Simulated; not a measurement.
# Random alloy of the hcp Ru-Mo line, x = 0.125 (64 atoms), relaxed: mesh and functional compared

Which bonds does the relaxation leave, and how do forces and pressure change with k-mesh and functional?

Calculated with an electronic-structure code: Kohn-Sham DFT, PBE, PAW (set soft_2), plane waves; cutoff 420 eV, k-mesh 2×2×2, fermi-dirac smearing of 0.1 eV.

**The cell**

The cell holds 64 atoms: 56 Ru and 8 Mo. Cell: a = 10.898 Å, b = 10.897 Å, c = 8.640 Å, α = 90.0°, β = 90.0°, γ = 120.0°. It derives from Ru (hcp Ru-Mo) and Mo, repeated 4×4×2. Hcp Ru-Mo: 64 atoms, 8 of 64 Ru sites given to Mo at random, cell and internal coordinates interpolated linearly between the end members (Vegard's rule); not relaxed, displaced by a Gaussian of 0.02 Å. Lattice constants are starting values near those of PBE.

Cell and atoms were relaxed with PBE. The walk converged after 5 steps by the program's count, with a largest force component of 0.00756 eV/Å; it began at an r.m.s. force component of 0.34 eV/Å. The edges went from 10.898, 10.897, 8.640 to 10.962, 10.960, 8.626 Å, and the volume from 13.884 to 14.024 Å³ an atom (+1.0 %).

The input of the reference single point:

```yaml
crystal:
  lattice:
    - [10.96217, -0.00015, -0.00052]
    - [-5.48121, 9.49151, 0.00011]
    - [-0.00041, -0.00014, 8.62642]
  atoms:
    - { symbol: Ru, position: [0.99914, 0.99978, 0.00109] }
    - { symbol: Ru, position: [0.08323, 0.16628, 0.24972] }
    - { symbol: Ru, position: [0.99914, 0.99866, 0.50015] }
    - { symbol: Mo, position: [0.08232, 0.16588, 0.75499] }
    [... 58 atom lines left out ...]
    - { symbol: Ru, position: [0.75021, 0.75076, 0.49975] }
    - { symbol: Ru, position: [0.83211, 0.91566, 0.75005] }
kpoints:
  mp_grid: { grid: [2, 2, 2] }
hamiltonian:
  xc: pbe
scf:
  occupations: { method: fermi_dirac, width: 0.1 }
output:
  forces: true
  stress: true
  populations: true
  dos:
    method: { smearing: { sigma: 0.08 } }
    de: 0.05
    projected: { site_lists: { Mo: [Mo], Ru: [Ru] } }
  eigenvalues: true
  write_density: true
  write_potential: true
  volumetric_format: npy
```

**Bonds after relaxation**

Neighbours by pair of elements; one cutoff, the widest of the pairs' first minima of g(r), serves all pairs of this metal:

```csv
pair A-B,cutoff (Å),bonds,mean length (Å),spread (Å),shortest (Å),B about A,A about B
Ru-Ru,3.18,292,2.71,0.035,2.65,10.4,10.4
Ru-Mo,3.18,88,2.71,0.045,2.63,1.57,11
Mo-Mo,3.18,4,2.77,0.024,2.74,1,1
```

How many atoms have how many bonded neighbours:

```csv
element,mean,12
Mo,12,8
Ru,12,56
```

**Levels of theory**

Single points at the relaxed geometry:

| functional | k-mesh | pressure (GPa) | r.m.s. force component (eV/Å) | SCF cycles | time |
| --- | --- | --- | --- | --- | --- |
| PBE | 2×2×2 | -0.01 | 0.002 | 8 | 7.4 s |
| PBE | 3×3×3 | -0.02 | 0.042 | 8 | 12 s |
| r2SCAN | 2×2×2 | -6.01 | 0.031 | 14 | 12 s |
| PBEsol | 2×2×2 | -10.13 | 0.017 | 8 | 7.7 s |

Cutoffs: 420 eV for PBE and PBEsol; 500 eV for r2SCAN.

**Findings**

Every run has partly filled levels at the Fermi energy, as in a metal. Against the reference the pressure changes with r2SCAN by -6.0 GPa and PBEsol by -10.1 GPa; a negative change means a smaller volume than PBE would take. The denser mesh moves the energy by -0.0 meV/atom and the pressure by -0.01 GPa. On it the r.m.s. force component is 0.042 eV/Å against 0.002, so the geometry is at rest on the reference mesh alone.

Limits: All single points share the geometry relaxed with PBE. One random arrangement of the atoms on their sites.

Wall times in the study that this comes from, which may hold more runs than are used here (MoRu7, 64 atoms), all on 1 × NVIDIA H100 80GB HBM3 with 5 threads of AMD EPYC 7R13 (Zen 3), shared host:

| run | level | k-mesh | cutoff | wall time |
| --- | --- | --- | --- | --- |
| SCF | PBE | 2×2×2 | 420 eV | 6 s |
| cell relaxation | PBE | 2×2×2 | 420 eV | 21 s |
| SCF and DOS | PBE | 2×2×2 | 420 eV | 7.4 s |
| SCF and DOS | PBE | 3×3×3 | 420 eV | 12 s |
| SCF and DOS | r2SCAN | 2×2×2 | 500 eV | 12 s |
| SCF and DOS | PBEsol | 2×2×2 | 420 eV | 7.7 s |

[Logs are printed without paths, hosts, clocks, repeated set-up lines and the standing remarks that a program may print on its own settings, such as how far it seeks lower states.]

[Hosts, paths, dates, database ids (printed as entryN), source tags and the programs' standing remarks are cut or masked in the printed files.]
